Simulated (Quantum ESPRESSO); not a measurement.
# GeF2 (invented, fluorite type): band edges, effective masses and transport, part 4 of 6

How do electrons and holes move in GeF2 (invented, fluorite type)? Find the band edges, their curvature and the transport coefficients against doping.

Quantum ESPRESSO 7.5; DFT LDA, scalar-relativistic, plane waves, GBRV ultrasoft pseudopotentials.

So far, gap on the ground-state mesh (eV): step 2 (a first look on a coarse mesh) 3.12; step 3 (relaxing the structure) 3.67. The relaxed cell has a = 5.365 Å (conventional setting).

**5. Band mesh and path**

Transport needs the bands over the whole zone. They are solved at fixed density on 18×18×18 points, with empty bands.

File nscf.in:

```
&CONTROL
  verbosity = 'high'
  calculation = 'nscf'
  prefix      = 'x'
  outdir      = './tmp'
  pseudo_dir  = './pseudo'
/
&SYSTEM
  nbnd = 23
  ibrav       = 0
  nat         = 3
  ntyp        = 2
  ecutwfc     = 45.0
  ecutrho     = 270.0
  occupations = 'fixed'
/
&ELECTRONS
  diago_full_acc = .true.
  diago_thr_init = 1.0d-9
  conv_thr         = 1.0d-12
  mixing_beta      = 0.7
  electron_maxstep = 100
/
ATOMIC_SPECIES
 Ge     72.6300  Ge.upf
 F      18.9984  F.upf
CELL_PARAMETERS angstrom
     0.000000000    2.682454657    2.682454657
     2.682454657    0.000000000    2.682454657
     2.682454657    2.682454657    0.000000000
ATOMIC_POSITIONS crystal
 Ge     0.000000000   0.000000000   0.000000000
 F      0.250000000   0.250000000   0.250000000
 F      0.750000000   0.750000000   0.750000000
K_POINTS automatic
 18 18 18 0 0 0
```

Command:

```
$ OMP_NUM_THREADS=1 mpirun -n 4 pw.x -nk 4 -in nscf.in > nscf.out
```

The log of the run:

```text
[banner, memory and clock lines left out]
Program PWSCF v.7.5

     Atomic positions and unit cell read from directory:
     ./tmp/x.save/

     Message from routine setup:
     using ibrav=0 with symmetry is DISCOURAGED, use correct ibrav instead

     G-vector sticks info

     bravais-lattice index     =            0
     lattice parameter (alat)  =       7.1688  a.u.
     unit-cell volume          =     260.5096 (a.u.)^3
     number of atoms/cell      =            3
     number of atomic types    =            2
     number of electrons       =        28.00
     number of Kohn-Sham states=           23
     kinetic-energy cutoff     =      45.0000  Ry
     charge density cutoff     =     270.0000  Ry
     Exchange-correlation=  SLA  PZ   NOGX NOGC
                           (   1   1   0   0   0   0   0)

     celldm(1)=   7.168797  celldm(2)=   0.000000  celldm(3)=   0.000000
     celldm(4)=   0.000000  celldm(5)=   0.000000  celldm(6)=   0.000000

     crystal axes: (cart. coord. in units of alat)
               a(1) = (   0.000000   0.707107   0.707107 )
               a(2) = (   0.707107   0.000000   0.707107 )
               a(3) = (   0.707107   0.707107   0.000000 )

     reciprocal axes: (cart. coord. in units 2 pi/alat)
               b(1) = ( -0.707107  0.707107  0.707107 )
               b(2) = (  0.707107 -0.707107  0.707107 )
               b(3) = (  0.707107  0.707107 -0.707107 )

     PseudoPot. # 1 for Ge read from file:
     ./pseudo/Ge.upf
     Pseudo is Ultrasoft + core correction, Zval = 14.0
     Using radial grid of  873 points,  6 beta functions with:
                l(1) =   0
                l(2) =   0
                l(3) =   1
                l(4) =   1
                l(5) =   2
                l(6) =   2
     Q(r) pseudized with  8 coefficients,  rinner =    1.400   1.400   1.400
                                                       1.400   1.400

     PseudoPot. # 2 for F  read from file:
     ./pseudo/F.upf
     Pseudo is Ultrasoft, Zval =  7.0
     Using radial grid of  799 points,  4 beta functions with:
                l(1) =   0
                l(2) =   0
                l(3) =   1
                l(4) =   1
     Q(r) pseudized with  8 coefficients,  rinner =    0.950   0.950   0.950

     atomic species   valence    mass     pseudopotential
     Ge               14.00    72.63000     Ge( 1.00)
     F                 7.00    18.99840     F ( 1.00)

     48 Sym. Ops., with inversion, found

   Cartesian axes

     site n.     atom                  positions (alat units)
         1        Ge     tau(   1) = (   0.0000000   0.0000000   0.0000000  )
         2        F      tau(   2) = (   0.3535534   0.3535534   0.3535534  )
         3        F      tau(   3) = (   1.0606602   1.0606602   1.0606602  )

   Crystallographic axes

     site n.     atom                  positions (cryst. coord.)
         1        Ge     tau(   1) = (  0.0000000  0.0000000  0.0000000  )
         2        F      tau(   2) = (  0.2500000  0.2500000  0.2500000  )
         3        F      tau(   3) = (  0.7500000  0.7500000  0.7500000  )

     number of k points=   195
                       cart. coord. in units 2pi/alat
        k(    1) = (   0.0000000   0.0000000   0.0000000), wk =   0.0003429
        k(    2) = (   0.0392837   0.0392837  -0.0392837), wk =   0.0027435
        k(    3) = (   0.0785674   0.0785674  -0.0785674), wk =   0.0027435
        k(    4) = (   0.1178511   0.1178511  -0.1178511), wk =   0.0027435
        k(    5) = (   0.1571348   0.1571348  -0.1571348), wk =   0.0027435
        k(    6) = (   0.1964186   0.1964186  -0.1964186), wk =   0.0027435
        [...]

                       cryst. coord.
        k(    1) = (   0.0000000   0.0000000   0.0000000), wk =   0.0003429
        k(    2) = (  -0.0000000  -0.0000000   0.0555556), wk =   0.0027435
        k(    3) = (  -0.0000000  -0.0000000   0.1111111), wk =   0.0027435
        k(    4) = (   0.0000000   0.0000000   0.1666667), wk =   0.0027435
        k(    5) = (  -0.0000000  -0.0000000   0.2222222), wk =   0.0027435
        k(    6) = (  -0.0000000  -0.0000000   0.2777778), wk =   0.0027435
        [...]

     Dense  grid:    19579 G-vectors     FFT dimensions: (  40,  40,  40)

     Smooth grid:    10777 G-vectors     FFT dimensions: (  32,  32,  32)

     Dynamical RAM for                 wfc:       0.47 MB

     Dynamical RAM for     wfc (w. buffer):       0.47 MB

     Dynamical RAM for           str. fact:       0.60 MB

     Dynamical RAM for           local pot:       0.00 MB

     Dynamical RAM for          nlocal pot:       0.69 MB

     Dynamical RAM for                qrad:       2.64 MB

     Dynamical RAM for          rho,v,vnew:       2.36 MB

     Dynamical RAM for           G-vectors:       1.20 MB

     Dynamical RAM for          h,s,v(r/c):       0.10 MB

     Dynamical RAM for          <psi|beta>:       0.01 MB

     Dynamical RAM for                 psi:       0.93 MB

     Dynamical RAM for                hpsi:       0.93 MB

     Dynamical RAM for                spsi:       0.93 MB

     Dynamical RAM for      wfcinit/wfcrot:       0.94 MB

     Dynamical RAM for           addusdens:      14.26 MB

     The potential is recalculated from file :
     ./tmp/x.save/charge-density

     Starting wfcs are   17 randomized atomic wfcs +    6 random wfcs

     Band Structure Calculation
     Davidson diagonalization with overlap

     Computing kpt #:     1  of    49 on this pool

     Computing kpt #:     2  of    49 on this pool

     Computing kpt #:     3  of    49 on this pool

     Computing kpt #:     4  of    49 on this pool

     Computing kpt #:     5  of    49 on this pool

     Computing kpt #:     6  of    49 on this pool

     Computing kpt #:     7  of    49 on this pool

     Computing kpt #:     8  of    49 on this pool

     Computing kpt #:     9  of    49 on this pool

     Computing kpt #:    10  of    49 on this pool

     Computing kpt #:    11  of    49 on this pool

     Computing kpt #:    12  of    49 on this pool

     Computing kpt #:    13  of    49 on this pool

     Computing kpt #:    14  of    49 on this pool

     Computing kpt #:    15  of    49 on this pool

     Computing kpt #:    16  of    49 on this pool

[...]
Computing kpt #:    42  of    49 on this pool

     Computing kpt #:    43  of    49 on this pool

     Computing kpt #:    44  of    49 on this pool

     Computing kpt #:    45  of    49 on this pool

     Computing kpt #:    46  of    49 on this pool

     Computing kpt #:    47  of    49 on this pool

     Computing kpt #:    48  of    49 on this pool

     Computing kpt #:    49  of    49 on this pool

     ethr =  1.00E-09,  avg # of iterations = 20.8

     End of band structure calculation

          k = 0.0000 0.0000 0.0000 (  1363 PWs)   bands (ev):

   -18.0602 -18.0602 -18.0602 -18.0462 -18.0462 -17.1517 -15.8031   0.7206
     1.0925   1.0925   1.0925   2.2588   2.2588   2.2588  10.6544  10.6544
    10.6544  16.3225  19.6446  19.6446  23.8597  23.8597  23.8597

          k = 0.0393 0.0393-0.0393 (  1351 PWs)   bands (ev):

   -18.0630 -18.0600 -18.0600 -18.0462 -18.0462 -17.1394 -15.8072   0.5363
     1.0686   1.0911   1.0911   2.2438   2.2438   2.4746  10.5877  10.6904
    10.6904  16.4852  19.6063  19.6063  23.8083  23.8666  23.8666

          k = 0.0786 0.0786-0.0786 (  1327 PWs)   bands (ev):

   -18.0713 -18.0592 -18.0592 -18.0461 -18.0461 -17.1027 -15.8202   0.1354
     1.0319   1.0880   1.0880   2.1999   2.1999   2.9333  10.4248  10.7950
    10.7950  16.9163  19.5056  19.5056  23.6411  23.8921  23.8921

          k = 0.1179 0.1179-0.1179 (  1330 PWs)   bands (ev):

   -18.0849 -18.0583 -18.0583 -18.0460 -18.0460 -17.0415 -15.8441  -0.3075
     0.9860   1.0854   1.0854   2.1311   2.1311   3.4510  10.2411  10.9573
    10.9573  17.4770  19.3744  19.3744  23.2850  23.9457  23.9457

     [... levels at further points cut ...]
          k =-0.7071 0.3143-0.0000 (  1328 PWs)   bands (ev):

   -18.1432 -18.1175 -18.0494 -18.0443 -18.0438 -16.3151 -16.2104  -2.6687
    -0.4960   0.8805   1.3655   2.8533   2.8951   5.2590  10.5374  11.1362
    12.5229  14.3696  20.3013  21.7532  22.5703  25.2102  25.4466

     highest occupied, lowest unoccupied level (ev):     5.2943    8.9570

     XML data file, pseudopotentials, collected wavefunctions
```

Run time: 8.7 s. Hardware: 4 MPI ranks of Arm Neoverse V2, shared host; peak memory 0.06 GiB.

This step gave:

| Item | Value |
| --- | --- |
| gap on the band mesh | 3.663 eV |

**6. Bands along a path**

The levels are followed along a path through the zone.

A path through the symmetry points, for the eye.

bands.in, as its differences from nscf.in of step 5:

```diff
@@ -2,3 +2,3 @@
   verbosity = 'high'
-  calculation = 'nscf'
+  calculation = 'bands'
   prefix      = 'x'
@@ -34,3 +34,12 @@
  F      0.750000000   0.750000000   0.750000000
-K_POINTS automatic
- 18 18 18 0 0 0
+K_POINTS crystal
+ 50
+   0.000000000  0.000000000  0.000000000 1
+   0.062500000  0.000000000  0.062500000 1
+   0.125000000  0.000000000  0.125000000 1
+   0.187500000  0.000000000  0.187500000 1
+   0.250000000  0.000000000  0.250000000 1
+   0.312500000  0.000000000  0.312500000 1
+   0.375000000  0.000000000  0.375000000 1
+   0.437500000  0.000000000  0.437500000 1
+      [... 42 more points cut here ...]
```

Command:

```
$ OMP_NUM_THREADS=1 mpirun -n 4 pw.x -nk 4 -in bands.in > bands.out
```

The log of the run:

```text
[banner, memory and clock lines left out]
Program PWSCF v.7.5

     Atomic positions and unit cell read from directory:
     ./tmp/x.save/

     Message from routine setup:
     using ibrav=0 with symmetry is DISCOURAGED, use correct ibrav instead

     G-vector sticks info

     bravais-lattice index     =            0
     lattice parameter (alat)  =       7.1688  a.u.
     unit-cell volume          =     260.5096 (a.u.)^3
     number of atoms/cell      =            3
     number of atomic types    =            2
     number of electrons       =        28.00
     number of Kohn-Sham states=           23
     kinetic-energy cutoff     =      45.0000  Ry
     charge density cutoff     =     270.0000  Ry
     Exchange-correlation=  SLA  PZ   NOGX NOGC
                           (   1   1   0   0   0   0   0)

     celldm(1)=   7.168797  celldm(2)=   0.000000  celldm(3)=   0.000000
     celldm(4)=   0.000000  celldm(5)=   0.000000  celldm(6)=   0.000000

     crystal axes: (cart. coord. in units of alat)
               a(1) = (   0.000000   0.707107   0.707107 )
               a(2) = (   0.707107   0.000000   0.707107 )
               a(3) = (   0.707107   0.707107   0.000000 )

     reciprocal axes: (cart. coord. in units 2 pi/alat)
               b(1) = ( -0.707107  0.707107  0.707107 )
               b(2) = (  0.707107 -0.707107  0.707107 )
               b(3) = (  0.707107  0.707107 -0.707107 )

     PseudoPot. # 1 for Ge read from file:
     ./pseudo/Ge.upf
     Pseudo is Ultrasoft + core correction, Zval = 14.0
     Using radial grid of  873 points,  6 beta functions with:
                l(1) =   0
                l(2) =   0
                l(3) =   1
                l(4) =   1
                l(5) =   2
                l(6) =   2
     Q(r) pseudized with  8 coefficients,  rinner =    1.400   1.400   1.400
                                                       1.400   1.400

     PseudoPot. # 2 for F  read from file:
     ./pseudo/F.upf
     Pseudo is Ultrasoft, Zval =  7.0
     Using radial grid of  799 points,  4 beta functions with:
                l(1) =   0
                l(2) =   0
                l(3) =   1
                l(4) =   1
     Q(r) pseudized with  8 coefficients,  rinner =    0.950   0.950   0.950

     atomic species   valence    mass     pseudopotential
     Ge               14.00    72.63000     Ge( 1.00)
     F                 7.00    18.99840     F ( 1.00)

     48 Sym. Ops., with inversion, found

   Cartesian axes

     site n.     atom                  positions (alat units)
         1        Ge     tau(   1) = (   0.0000000   0.0000000   0.0000000  )
         2        F      tau(   2) = (   0.3535534   0.3535534   0.3535534  )
         3        F      tau(   3) = (   1.0606602   1.0606602   1.0606602  )

   Crystallographic axes

     site n.     atom                  positions (cryst. coord.)
         1        Ge     tau(   1) = (  0.0000000  0.0000000  0.0000000  )
         2        F      tau(   2) = (  0.2500000  0.2500000  0.2500000  )
         3        F      tau(   3) = (  0.7500000  0.7500000  0.7500000  )

     number of k points=    50
                       cart. coord. in units 2pi/alat
        k(    1) = (   0.0000000   0.0000000   0.0000000), wk =   0.0400000
        k(    2) = (   0.0000000   0.0883883   0.0000000), wk =   0.0400000
        k(    3) = (   0.0000000   0.1767767   0.0000000), wk =   0.0400000
        k(    4) = (  -0.0000000   0.2651650   0.0000000), wk =   0.0400000
        k(    5) = (   0.0000000   0.3535534   0.0000000), wk =   0.0400000
        k(    6) = (   0.0000000   0.4419417  -0.0000000), wk =   0.0400000
        [...]

                       cryst. coord.
        k(    1) = (   0.0000000   0.0000000   0.0000000), wk =   0.0400000
        k(    2) = (   0.0625000   0.0000000   0.0625000), wk =   0.0400000
        k(    3) = (   0.1250000   0.0000000   0.1250000), wk =   0.0400000
        k(    4) = (   0.1875000   0.0000000   0.1875000), wk =   0.0400000
        k(    5) = (   0.2500000   0.0000000   0.2500000), wk =   0.0400000
        k(    6) = (   0.3125000   0.0000000   0.3125000), wk =   0.0400000
        [...]

     Dense  grid:    19579 G-vectors     FFT dimensions: (  40,  40,  40)

     Smooth grid:    10777 G-vectors     FFT dimensions: (  32,  32,  32)

     Dynamical RAM for                 wfc:       0.47 MB

     Dynamical RAM for     wfc (w. buffer):       0.47 MB

     Dynamical RAM for           str. fact:       0.60 MB

     Dynamical RAM for           local pot:       0.00 MB

     Dynamical RAM for          nlocal pot:       0.69 MB

     Dynamical RAM for                qrad:       2.64 MB

     Dynamical RAM for          rho,v,vnew:       2.36 MB

     Dynamical RAM for           G-vectors:       1.20 MB

     Dynamical RAM for          h,s,v(r/c):       0.10 MB

     Dynamical RAM for          <psi|beta>:       0.01 MB

     Dynamical RAM for                 psi:       0.93 MB

     Dynamical RAM for                hpsi:       0.93 MB

     Dynamical RAM for                spsi:       0.93 MB

     Dynamical RAM for      wfcinit/wfcrot:       0.94 MB

     Dynamical RAM for           addusdens:      14.26 MB

     The potential is recalculated from file :
     ./tmp/x.save/charge-density

     Starting wfcs are   17 randomized atomic wfcs +    6 random wfcs

     Band Structure Calculation
     Davidson diagonalization with overlap

     Computing kpt #:     1  of    13 on this pool

     Computing kpt #:     2  of    13 on this pool

     Computing kpt #:     3  of    13 on this pool

     Computing kpt #:     4  of    13 on this pool

     Computing kpt #:     5  of    13 on this pool

     Computing kpt #:     6  of    13 on this pool

     Computing kpt #:     7  of    13 on this pool

     Computing kpt #:     8  of    13 on this pool

     Computing kpt #:     9  of    13 on this pool

     Computing kpt #:    10  of    13 on this pool

     Computing kpt #:    11  of    13 on this pool

     Computing kpt #:    12  of    13 on this pool

     Computing kpt #:    13  of    13 on this pool

     ethr =  1.00E-09,  avg # of iterations = 19.4

     End of band structure calculation

          k = 0.0000 0.0000 0.0000 (  1363 PWs)   bands (ev):

   -18.0602 -18.0602 -18.0602 -18.0462 -18.0462 -17.1517 -15.8031   0.7206
     1.0925   1.0925   1.0925   2.2588   2.2588   2.2588  10.6544  10.6544
    10.6544  16.3225  19.6446  19.6446  23.8597  23.8597  23.8597

          k = 0.0000 0.0884 0.0000 (  1335 PWs)   bands (ev):

   -18.0652 -18.0596 -18.0596 -18.0463 -18.0460 -17.1312 -15.8098   0.4287
     1.0299   1.0299   1.1569   2.2860   2.2860   2.5162  10.4934  10.7407
    10.7407  16.5862  19.4535  19.7213  23.6961  23.9101  23.9101

          k = 0.0000 0.1768 0.0000 (  1323 PWs)   bands (ev):

   -18.0795 -18.0579 -18.0579 -18.0470 -18.0454 -17.0724 -15.8285  -0.1670
     0.8639   0.8639   1.3430   2.3553   2.3553   3.0158  10.1084  10.9814
    10.9814  17.1065  19.1527  19.9513  23.2385  24.0541  24.0541

          k =-0.0000 0.2652 0.0000 (  1327 PWs)   bands (ev):

   -18.1011 -18.0553 -18.0553 -18.0479 -18.0447 -16.9824 -15.8558  -0.8271
     0.6397   0.6397   1.6291   2.4458   2.4458   3.5374   9.6700  11.3288
    11.3288  16.9928  19.6497  20.3349  22.5721  24.2558  24.2558

     [... levels at further points cut ...]
          k = 0.0000 0.7071 0.0000 (  1338 PWs)   bands (ev):

   -18.1960 -18.0520 -18.0444 -18.0444 -18.0414 -16.5692 -15.9621  -2.8162
    -0.1418  -0.1418   2.7701   2.7701   2.9810   4.9171   8.9838  12.6509
    12.6509  13.7812  19.8497  24.4419  24.4419  24.5133  24.6340

     XML data file, pseudopotentials, collected wavefunctions
```

The job ended after 2.8 s (4 MPI ranks; peak memory 0.06 GiB).

Electronic bands along the path, in eV, zero at the Fermi or highest occupied level of the dense run; v1 is the highest filled band, c1 the lowest empty one:

```tsv
point	v4	v3	v2	v1	c1	c2	c3	c4
Γ	-4.20	-3.04	-3.04	-3.04	5.36	5.36	5.36	11.03
halfway	-3.31	-2.75	-2.75	-1.28	4.00	6.43	6.43	10.93
X	-2.52	-2.52	-2.31	-0.38	3.69	7.36	7.36	8.49
halfway	-2.73	-2.60	-2.33	-0.28	4.00	7.06	7.32	8.65
U	-3.22	-2.80	-2.38	-0.09	4.75	6.38	7.18	9.13
jump to K	-3.22	-2.80	-2.38	-0.09	4.75	6.38	7.18	9.13
halfway	-3.84	-3.73	-2.72	-0.81	4.70	6.12	6.21	12.15
Γ	-4.20	-3.04	-3.04	-3.04	5.36	5.36	5.36	11.03
halfway	-4.21	-3.30	-3.30	-1.10	4.76	5.98	5.98	12.91
L	-4.14	-3.62	-3.62	0.00	4.82	6.64	6.64	13.28
halfway	-4.22	-2.91	-2.81	-0.02	5.16	6.05	6.92	10.33
W	-4.18	-2.43	-2.41	-0.03	5.54	5.54	7.22	9.10
halfway	-3.08	-2.49	-2.35	-0.20	4.28	6.79	7.28	8.77
X	-2.52	-2.52	-2.31	-0.38	3.69	7.36	7.36	8.49
```

The path shows an indirect gap of 3.67 eV (valence top at L, conduction bottom between Γ and X). The least direct gap is 4.07 eV.

[end of part 4 of 6]

[Launcher and loader lines and one remark on files are left out of these logs.]

[Logs are printed without paths, hosts, clocks, repeated set-up lines and the standing remarks that a program may print on its own settings, such as how far it seeks lower states.]

[Hosts, paths, dates, database ids (printed as entryN), source tags and the programs' standing remarks are cut or masked in the printed files.]
